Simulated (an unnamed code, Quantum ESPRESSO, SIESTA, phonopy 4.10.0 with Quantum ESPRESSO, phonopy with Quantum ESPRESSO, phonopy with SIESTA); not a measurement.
# LiSbSe3 (Pm-3m): modes at Γ in several programs

Aim: the zone-centre modes of LiSbSe3 (Pm-3m) from the forces on displaced atoms, in more than one program.

Method: DFT PBE, scalar-relativistic, plane waves, JTH PAW pseudopotentials (first level), in Quantum ESPRESSO 7.5.

The structure was built from a prototype and need not be the compound's stable phase.

### 1. Starting point

The structure is cubic, space group Pm-3m (No. 221). The conventional cell has a = 5.057 Å, b = 5.057 Å, c = 5.057 Å, α = 90.00°, β = 90.00°, γ = 90.00°. Nearest to Li lie 12 Se at 3.58 Å. Sb has 6 Se at 2.53 Å nearest. Se has 2 Sb at 2.53 Å nearest. Farther neighbours and most contacts between anions are not listed.

### 2. A probe with smearing

A cheap run with smearing and empty bands tells whether the crystal has a gap, which sets the smearing width and the k meshes later on.

This step: DFT PBE, scalar-relativistic, plane waves, PAW; PAW set soft_1 (unnamed code).

input.yaml reads:

```yaml
crystal:
  lattice:
    - [5.0568, 0.0, 0.0]
    - [0.0, 5.0568, 0.0]
    - [0.0, 0.0, 5.0568]
  atoms:
    - { symbol: Li, position: [0.0, 0.0, 0.0] }
    - { symbol: Sb, position: [0.5, 0.5, 0.5] }
    - { symbol: Se, position: [0.5, 0.5, 0.0] }
    - { symbol: Se, position: [0.5, 0.0, 0.5] }
    - { symbol: Se, position: [0.0, 0.5, 0.5] }
kpoints:
  mp_grid: { grid: [4, 4, 4] }
hamiltonian:
  xc: pbe
  pseudopotentials: { kind: paw, paw: { folder: soft_1 } }
scf:
  occupations: { method: gaussian, width: 0.1 }
output:
  forces: true
  stress: true
  eigenvalues: true
```

The run is started by

```console
> dft run input.yaml --threads 4 --pin off --max-ram 9216MiB --backend cpu --events-out ev --progress --plain --runs-dir out
```

Numbers of over 12 decimals in the logs are rounded to 6 here.

Log:

```text
Engine: dft, aarch64-unknown-linux-gnu
Pseudopotentials: kind: paw
Pseudopotential: Li, paw, valence charge 3, recommended cutoff 420 eV (normal), soft_1/Li.paw
Pseudopotential: Sb, paw, valence charge 15, recommended cutoff 420 eV (normal), soft_1/Sb.paw
Pseudopotential: Se, paw, valence charge 16, recommended cutoff 420 eV (normal), soft_1/Se.paw
Functional definition: PBE
  parameter kappa = 0.804
  parameter beta = 0.066725
  exchange = pbe_x(kappa = kappa, mu = beta*pi^2/3)
  correlation = pbe_c(beta = beta)
Crystal: 5 atoms, lattice volume = 129.309 Å³
Basis set: ecut = 420 eV, 2517 PW (Γ), exchange–correlation on 72×72×72 points (8 copies of the dense FFT grid, shifted against one another)
Bands: 40, of which v1, the nominal top of the filled ones, is band 33 counted from 1 (32 counted from 0)
Symmetry: 48 space group operations
Space group: Pm-3m (ITA 221), of the structure as read, at distance tolerance 5.1e-5 Å
[...]
--- Forces (eV/Å), atoms counted from 1 ---
  atom   1  Li    -0.00000000     0.00000000     0.00000000
  atom   2  Sb     0.00000000     0.00000000     0.00000000
  atom   3  Se     0.00000000     0.00000000     0.00000000
  atom   4  Se    -0.00000000    -0.00000000     0.00000000
  atom   5  Se     0.00000000    -0.00000000     0.00000000
  max |Σ_I F_I| component: 5.51e-30 eV/Å
--- Stress (GPa, compression-positive) ---
        8.810084      -0.000000       0.000000
        0.000000       8.810084       0.000000
        0.000000       0.000000       8.810084
  P = ⅓ Tr σ = 8.8101 GPa (88.101 kbar)
--- Band table (eV; the first three rows and the last of 10) ---
  k-point 0: bands = [... 29 lower, 5.5045, 5.5045, 5.5361, 5.5361, 5.5361, 8.8470, 11.4498, 11.4498, ... 2 higher]
  k-point 1: bands = [... 29 lower, 5.0413, 5.2807, 5.2967, 5.5593, 5.5593, 9.6970, 11.3760, 11.6324, ... 2 higher]
  k-point 2: bands = [... 29 lower, 4.6167, 5.0847, 5.5997, 5.5997, 6.8335, 8.1474, 10.5911, 11.8655, ... 2 higher]
  k-point 9: bands = [... 29 lower, 4.9653, 6.9718, 6.9718, 6.9718, 7.3451, 7.3451, 7.3451, 8.7924, ... 2 higher]
[key lines of the parts left out:]
SCF converged after 7 iterations
Free energy (F): -23095.795338 eV
Fermi energy:    6.229369 eV
```

Wall time 1 s (4 threads of Arm Neoverse V1, shared host); peak memory 0.44 GiB; 3.5 s of CPU time.

Worked out from the results:

* pressure: 8.810 GPa
* volume per atom: 25.86 Å³
* gap on the k-mesh: 0 eV

No gap opens on this mesh, so smearing is kept; the start stands at 8.8 GPa.

### 3. Relaxing the cell, Quantum ESPRESSO PBE

A level has its own equilibrium cell, which is sought here; levels that aren't relaxed below take the first one's cell. Plane waves with JTH PAW potentials: the basis doesn't move with the atoms and converges with the cutoff.

This step: DFT PBE, scalar-relativistic, plane waves, JTH PAW pseudopotentials (Quantum ESPRESSO 7.5).

relax.py reads:

```python
import os
import numpy as np
from ase.io import read, write
from ase.calculators.espresso import Espresso, EspressoProfile
from ase.constraints import FixSymmetry
from ase.optimize import BFGS
from ase.filters import FrechetCellFilter

def calculator(label):
    return Espresso(profile=EspressoProfile(command='mpirun -n 4 pw.x -nk 4', pseudo_dir=os.path.abspath('pseudo')), directory=label,
                    pseudopotentials={'Li': 'Li.upf', 'Sb': 'Sb.upf', 'Se': 'Se.upf'}, kpts=(8, 8, 8),
                    input_data=dict(ecutwfc=68.0, ecutrho=340.0, occupations='smearing', smearing='fd', degauss=0.00735, conv_thr=1e-10,
                                    mixing_beta=0.7, electron_maxstep=200, tprnfor=True, tstress=True, disk_io='none'))

atoms = read('POSCAR')
atoms.set_constraint(FixSymmetry(atoms, symprec=1e-3))
atoms.calc = calculator('relax')
opt = BFGS(FrechetCellFilter(atoms), trajectory='relax.traj')
if not opt.run(fmax=0.002, steps=80):
    raise RuntimeError('relaxation not converged')
print('cell', atoms.cell.cellpar().round(4), 'volume per atom', round(atoms.get_volume() / len(atoms), 4))
```

POSCAR reads:

```
Li Sb Se
 1.0000000000000000
     5.0568000000000000    0.0000000000000000    0.0000000000000000
     0.0000000000000000    5.0568000000000000    0.0000000000000000
     0.0000000000000000    0.0000000000000000    5.0568000000000000
 Li  Sb  Se 
   1   1   3
Direct
  0.0000000000000000  0.0000000000000000  0.0000000000000000
  0.5000000000000000  0.5000000000000000  0.5000000000000000
  0.5000000000000000  0.5000000000000000  0.0000000000000000
  0.5000000000000000  0.0000000000000000  0.5000000000000000
  0.0000000000000000  0.5000000000000000  0.5000000000000000
```

The run is started by

```console
> python relax.py
```

Log:

```text
[clock times left out]
Step          Energy          fmax
BFGS:    0   -14405.857550        1.524746
BFGS:    1   -14405.953083        1.389874
BFGS:    2   -14406.457321        0.331736
BFGS:    3   -14406.494767        0.062244
BFGS:    4   -14406.496473        0.003494
BFGS:    5   -14406.496479        0.000028
cell [ 5.3693  5.3693  5.3693 90.     90.     90.    ] volume per atom 30.9589
```

Step by step:

```
step  energy less that of the first step (eV)  volume (Å³)
   1                                   0.0000       129.31
   2                                  -0.0955       131.01
   3                                  -0.5998       147.71
   4                                  -0.6372       153.38
   5                                  -0.6389       154.71
   6                                  -0.6389       154.79
```

```
conventional cell, symmetrised  before  after   change
                         a (Å)   5.057  5.369   +6.2 %
                         b (Å)   5.057  5.369   +6.2 %
                         c (Å)   5.057  5.369   +6.2 %
              volume (Å³/atom)   25.86  30.96  +19.7 %
```

Final coordinates:

```
Li Sb Se
1.0
     5.36931    0.00000    0.00000
     0.00000    5.36931    0.00000
     0.00000    0.00000    5.36931
Li Sb Se
1 1 3
Direct
  0.00000 0.00000 0.00000
  0.50000 0.50000 0.50000
  0.50000 0.50000 0.00000
  0.50000 0.00000 0.50000
  0.00000 0.50000 0.50000
```

Worked out from the results:

```
volume per atom : 30.96 Å³
```

The cutoff is raised for this step, since the stress converges more slowly than the forces and a low one would shrink the cell.

### 4. Forces on displaced atoms, Quantum ESPRESSO PBE (own cell)

At the zone centre all cells move alike, so single atoms of the unit cell are moved, by 0.03 Å along the few directions that symmetry leaves unlike.

forces.py reads:

```python
import os
import numpy as np
from ase.io import read, write
from ase.calculators.espresso import Espresso, EspressoProfile
from glob import glob

def calculator(label):
    return Espresso(profile=EspressoProfile(command='mpirun -n 4 pw.x -nk 4', pseudo_dir=os.path.abspath('pseudo')), directory=label,
                    pseudopotentials={'Li': 'Li.upf', 'Sb': 'Sb.upf', 'Se': 'Se.upf'}, kpts=(8, 8, 8),
                    input_data=dict(ecutwfc=50.0, ecutrho=250.0, occupations='smearing', smearing='fd', degauss=0.00735, conv_thr=1e-10,
                                    mixing_beta=0.7, electron_maxstep=200, tprnfor=True, tstress=False, disk_io='none'))

forces = []
for name in sorted(glob('POSCAR-*')):
    atoms = read(name, format='vasp')
    atoms.calc = calculator(name.replace('POSCAR', 'disp'))
    forces.append(atoms.get_forces())
    print(name, 'energy', round(atoms.get_potential_energy(), 6), 'eV  largest force', round(float(abs(forces[-1]).max()), 5), 'eV/A', flush=True)
np.save('forces.npy', np.array(forces))
```

POSCAR reads:

```
Li Sb Se
 1.0000000000000000
     5.3693096999999996    0.0000000000000000    0.0000000000000000
     0.0000000000000000    5.3693096999999996    0.0000000000000000
     0.0000000000000000    0.0000000000000000    5.3693096999999996
 Li  Sb  Se 
   1   1   3
Direct
  0.0000000000000000  0.0000000000000000  0.0000000000000000
  0.5000000000000000  0.5000000000000000  0.5000000000000000
  0.5000000000000000  0.5000000000000000  0.0000000000000000
  0.5000000000000000  0.0000000000000000  0.5000000000000000
  0.0000000000000000  0.5000000000000000  0.5000000000000000
```

displace.py reads:

```python
import phonopy
from phonopy.interface.calculator import read_crystal_structure, write_supercells_with_displacements

cell, info = read_crystal_structure('POSCAR', interface_mode='vasp')
ph = phonopy.Phonopy(cell, supercell_matrix=[1, 1, 1], primitive_matrix='P')
ph.generate_displacements(distance=0.03)
write_supercells_with_displacements('vasp', ph.supercell, ph.supercells_with_displacements)
ph.save('phonopy_disp.yaml')
print(len(ph.supercells_with_displacements), 'displaced supercells of', len(ph.supercell), 'atoms')
```

The run is started by

```console
> python displace.py
> python forces.py
```

Log:

```text
POSCAR-001 energy -14406.488429 eV  largest force 0.02067 eV/A
POSCAR-002 energy -14406.487957 eV  largest force 0.06812 eV/A
POSCAR-003 energy -14406.487648 eV  largest force 0.06709 eV/A
```

The largest force components lie between 0.021 and 0.068 eV/Å. The forces are taken at 50 Ry, well under the cutoff of the relaxation, so they carry a larger basis error.

### 5. From forces to phonons, Quantum ESPRESSO PBE (own cell)

Forces over shifts give the constants, symmetry fills in the rest, and the drift of the forces is removed so that the acoustic modes vanish at Γ.

phonons.py reads:

```python
import numpy as np
import phonopy

ph = phonopy.load('phonopy_disp.yaml', produce_fc=False, is_nac=False)
f = np.load('forces.npy')
ph.forces = f - f.mean(axis=1, keepdims=True)
ph.produce_force_constants()
ph.symmetrize_force_constants()
ph.run_qpoints([[0, 0, 0]])
print('THz', np.round(ph.qpoints.frequencies[0], 3))
ph.set_irreps([0, 0, 0], degeneracy_tolerance=0.05)
ph.show_irreps()
```

The run is started by

```console
> python phonons.py
```

Log:

```text
THz [-5.126 -5.126 -5.126 -1.967 -1.967 -1.967 -1.865 -1.865 -1.865 -0.
  0.     0.     3.635  3.635  3.635]

-------------------------------
  Irreducible representations
-------------------------------
q-point: [0. 0. 0.]
Point group: m-3m
Point group at q-point: m-3m

Original rotation matrices:

     1         2         3         4         5         6
 --------  --------  --------  --------  --------  --------
  1  0  0  -1  0  0   0 -1  0   0  1  0  -1  0  0   1  0  0
  0  1  0   0 -1  0   1  0  0  -1  0  0   0 -1  0   0  1  0
  0  0  1   0  0 -1   0  0  1   0  0 -1   0  0  1   0  0 -1

     7         8         9        10        11        12
 --------  --------  --------  --------  --------  --------
  0  1  0   0 -1  0   1  0  0  -1  0  0   0 -1  0   0  1  0
 -1  0  0   1  0  0   0 -1  0   0  1  0  -1  0  0   1  0  0
  0  0  1   0  0 -1   0  0 -1   0  0  1   0  0 -1   0  0  1

    13        14        15        16        17        18
 --------  --------  --------  --------  --------  --------
 -1  0  0   1  0  0   0  1  0   0 -1  0   0  0  1   0  0 -1
  0  1  0   0 -1  0   1  0  0  -1  0  0   1  0  0  -1  0  0
  0  0 -1   0  0  1   0  0 -1   0  0  1   0  1  0   0 -1  0

    19        20        21        22        23        24
 --------  --------  --------  --------  --------  --------
  0  0  1   0  0 -1   0  0  1   0  0 -1   0  0  1   0  0 -1
  0 -1  0   0  1  0  -1  0  0   1  0  0   0  1  0   0 -1  0
  1  0  0  -1  0  0   0 -1  0   0  1  0  -1  0  0   1  0  0

    25        26        27        28        29        30
 --------  --------  --------  --------  --------  --------
  0  0 -1   0  0  1   0  0 -1   0  0  1   0  0 -1   0  0  1
  1  0  0  -1  0  0   0 -1  0   0  1  0  -1  0  0   1  0  0
  0 -1  0   0  1  0  -1  0  0   1  0  0   0  1  0   0 -1  0

    31        32        33        34        35        36
 --------  --------  --------  --------  --------  --------
  0  0 -1   0  0  1   0  1  0   0 -1  0   1  0  0  -1  0  0
[...]
37        38        39        40        41        42
 --------  --------  --------  --------  --------  --------
[...]
43        44        45        46        47        48
 --------  --------  --------  --------  --------  --------
[...]
Transformation matrix:

 1.000  0.000  0.000
 0.000  1.000  0.000
 0.000  0.000  1.000

Rotation matrices after transformation matrix:

     E         i        C4        S4       C4^2       sgh
 --------  --------  --------  --------  --------  --------
[...]
C4        S4       C4^2       sgh       C2        sgd
 --------  --------  --------  --------  --------  --------
[...]
C4^2       sgh       C2        sgd       C3        S6
 --------  --------  --------  --------  --------  --------
[...]
C2        sgd       C3        S6        C4        S4
 --------  --------  --------  --------  --------  --------
[...]
C3        S6        C2        sgd       C3        S6
 --------  --------  --------  --------  --------  --------
[...]
C4        S4        C3        S6        C4        S4
 --------  --------  --------  --------  --------  --------
[...]
0  1  0   0 -1  0   0  0  1   0  0 -1   0  0  1   0  0 -1
  1  0  0  -1  0  0   1  0  0  -1  0  0   0 -1  0   0  1  0

    C3        S6        C2        sgd       C3        S6
 --------  --------  --------  --------  --------  --------
  0 -1  0   0  1  0  -1  0  0   1  0  0   0 -1  0   0  1  0
  0  0  1   0  0 -1   0  0  1   0  0 -1   0  0 -1   0  0  1
 -1  0  0   1  0  0   0  1  0   0 -1  0   1  0  0  -1  0  0

    C2        sgd       C3        S6        C4        S4
 --------  --------  --------  --------  --------  --------
 -1  0  0   1  0  0   0  1  0   0 -1  0   1  0  0  -1  0  0
  0  0 -1   0  0  1   0  0 -1   0  0  1   0  0 -1   0  0  1
  0 -1  0   0  1  0  -1  0  0   1  0  0   0  1  0   0 -1  0

Character table:

  1 (  -5.126): T1u
    ( 3,   0.0) ( 3, 180.0) ( 1,   0.0) ( 1, 180.0) ( 1, 180.0) ( 1,   0.0)
    ( 1,   0.0) ( 1, 180.0) ( 1, 180.0) ( 1,   0.0) ( 1, 180.0) ( 1,   0.0)
    ( 1, 180.0) ( 1,   0.0) ( 1, 180.0) ( 1,   0.0) ( 0,   0.0) ( 0,   0.0)
    ( 1, 180.0) ( 1,   0.0) ( 0,   0.0) ( 0,   0.0) ( 1,   0.0) ( 1, 180.0)
    ( 0,   0.0) ( 0,   0.0) ( 1, 180.0) ( 1,   0.0) ( 0,   0.0) ( 0,   0.0)
    ( 1,   0.0) ( 1, 180.0) ( 0,   0.0) ( 0,   0.0) ( 1,   0.0) ( 1, 180.0)
    ( 0,   0.0) ( 0,   0.0) ( 1, 180.0) ( 1,   0.0) ( 0,   0.0) ( 0,   0.0)
    ( 1, 180.0) ( 1,   0.0) ( 0,   0.0) ( 0,   0.0) ( 1,   0.0) ( 1, 180.0)

  4 (  -1.967): T1u
    ( 3,   0.0) ( 3, 180.0) ( 1,   0.0) ( 1, 180.0) ( 1, 180.0) ( 1,   0.0)
    ( 1,   0.0) ( 1, 180.0) ( 1, 180.0) ( 1,   0.0) ( 1, 180.0) ( 1,   0.0)
    ( 1, 180.0) ( 1,   0.0) ( 1, 180.0) ( 1,   0.0) ( 0,   0.0) ( 0,   0.0)
    ( 1, 180.0) ( 1,   0.0) ( 0,   0.0) ( 0,   0.0) ( 1,   0.0) ( 1, 180.0)
    ( 0,   0.0) ( 0,   0.0) ( 1, 180.0) ( 1,   0.0) ( 0,   0.0) ( 0,   0.0)
    ( 1,   0.0) ( 1, 180.0) ( 0,   0.0) ( 0,   0.0) ( 1,   0.0) ( 1, 180.0)
    ( 0,   0.0) ( 0,   0.0) ( 1, 180.0) ( 1,   0.0) ( 0,   0.0) ( 0,   0.0)
    ( 1, 180.0) ( 1,   0.0) ( 0,   0.0) ( 0,   0.0) ( 1,   0.0) ( 1, 180.0)

  7 (  -1.865): T2u
[...]
10 (  -0.000): T1u
[...]
13 (   3.635): T1u
    ( 3,   0.0) ( 3, 180.0) ( 1,   0.0) ( 1, 180.0) ( 1, 180.0) ( 1,   0.0)
    ( 1,   0.0) ( 1, 180.0) ( 1, 180.0) ( 1,   0.0) ( 1, 180.0) ( 1,   0.0)
    ( 1, 180.0) ( 1,   0.0) ( 1, 180.0) ( 1,   0.0) ( 0,   0.0) ( 0,   0.0)
    ( 1, 180.0) ( 1,   0.0) ( 0,   0.0) ( 0,   0.0) ( 1,   0.0) ( 1, 180.0)
    ( 0,   0.0) ( 0,   0.0) ( 1, 180.0) ( 1,   0.0) ( 0,   0.0) ( 0,   0.0)
    ( 1,   0.0) ( 1, 180.0) ( 0,   0.0) ( 0,   0.0) ( 1,   0.0) ( 1, 180.0)
    ( 0,   0.0) ( 0,   0.0) ( 1, 180.0) ( 1,   0.0) ( 0,   0.0) ( 0,   0.0)
    ( 1, 180.0) ( 1,   0.0) ( 0,   0.0) ( 0,   0.0) ( 1,   0.0) ( 1, 180.0)
```

Worked out from the results:

| Item | Value |
| --- | --- |
| highest optical zone-centre mode (no LO-TO term) | 121.2 cm⁻¹ |
| lowest optical zone-centre mode | -171 cm⁻¹ |

No LO-TO term; unit eigenvectors of the mass-weighted matrix. Modes at Γ, with each element's share of the kinetic energy (negative means imaginary):

```
mode  frequency (cm⁻¹)  symmetry  Li %  Sb %  Se %
   1            -171.0       T1u    91     1     8
   2            -171.0       T1u    91     1     8
   3            -171.0       T1u    91     1     8
   4             -65.6       T1u     7    46    47
   5             -65.6       T1u     7    46    47
   6             -65.6       T1u     7    46    47
   7             -62.2       T2u     0     0   100
   8             -62.2       T2u     0     0   100
   9             -62.2       T2u     0     0   100
  10               0.0       T1u     2    33    65
  11               0.0       T1u     2    33    65
  12               0.0       T1u     2    33    65
  13             121.2       T1u     0    20    80
  14             121.2       T1u     0    20    80
  15             121.2       T1u     0    20    80
```

Displacements in mode 2 (-171.0 cm⁻¹), the largest set to 1:
```
Li1  0.00  1.00  0.40
Sb2  0.00  0.02  0.01
Se3  0.00 -0.06  0.00
Se4  0.00  0.01 -0.02
Se5  0.00 -0.06 -0.02
```

Displacements in mode 15 (121.2 cm⁻¹), the largest set to 1:
```
Li1  0.00 -0.20  0.09
Sb2  0.00 -0.41  0.18
Se3  0.00 -0.17 -0.43
Se4  0.00  1.00  0.07
Se5  0.00 -0.17  0.07
```

The lowest optical mode at Γ is imaginary, 171i cm⁻¹.

### 6. Forces on displaced atoms, SIESTA PBE DZP

Strictly confined atomic orbitals (DZP) keep the basis small; forces then carry an error of the basis and a ripple from the real-space grid.

This step: DFT PBE, numerical atomic orbitals (DZP), PseudoDojo norm-conserving pseudopotentials converted to PSML (SIESTA 5.4.2).

forces.py reads:

```python
import os
import numpy as np
from ase.io import read, write
from ase.units import Rydberg
from ase.calculators.siesta import Siesta
from ase.calculators.siesta.parameters import Species
from glob import glob

def calculator(label):
    return Siesta(label='siesta', directory=label, command='mpirun -n 4 siesta < PREFIX.fdf > PREFIX.out', xc='PBE', basis_set='DZP',
                  energy_shift=0.02 * Rydberg, mesh_cutoff=800 * Rydberg, spin='non-polarized', pseudo_path=os.path.abspath('pseudo'), symlink_pseudos=True,
                  species=[Species(symbol=e, basis_set='DZP', pseudopotential=e + '.psml') for e in ['Li', 'Sb', 'Se']],
                  fdf_arguments={'kgrid.MonkhorstPack': ['8 0 0 0.0', '0 8 0 0.0', '0 0 8 0.0'], 'SCF.DM.Tolerance': 1e-6, 'MaxSCFIterations': 200, 'SCF.MustConverge': True,
                                 'ElectronicTemperature': '0.1 eV', 'SCF.Mixer.Weight': 0.2, 'SCF.Mixer.History': 8, 'Diag.ParallelOverK': True, 'PAO.Polarization.NonPerturbative': True,
                                 'Grid.CellSampling': ['0.5 0.5 0.0', '0.5 0.0 0.5', '0.0 0.5 0.5']})

forces = []
for name in sorted(glob('POSCAR-*')):
    atoms = read(name, format='vasp')
    atoms.calc = calculator(name.replace('POSCAR', 'disp'))
    forces.append(atoms.get_forces())
    print(name, 'energy', round(atoms.get_potential_energy(), 6), 'eV  largest force', round(float(abs(forces[-1]).max()), 5), 'eV/A', flush=True)
np.save('forces.npy', np.array(forces))
```

POSCAR is that of step 4.

displace.py is that of step 4.

The run is started by

```console
> python displace.py
> python forces.py
```

Log:

```text
POSCAR-001 energy -12556.580265 eV  largest force 0.02131 eV/A
POSCAR-002 energy -12556.578022 eV  largest force 0.20736 eV/A
POSCAR-003 energy -12556.578502 eV  largest force 0.1713 eV/A
```

Numbers from this step:

- net force left over, by displaced cell: 2.60e-4, 9.00e-5, 1.60e-4 eV/Å

The largest force components lie between 0.021 and 0.21 eV/Å.

(Continued in part 2 of 2.)

[Host names and launcher messages were left out of these logs when they were recorded.]

[Logs are printed without paths, hosts, clocks, repeated set-up lines and the standing remarks that a program may print on its own settings, such as how far it seeks lower states.]

[Hosts, paths, dates, database ids (printed as entryN), source tags and the programs' standing remarks are cut or masked in the printed files.]
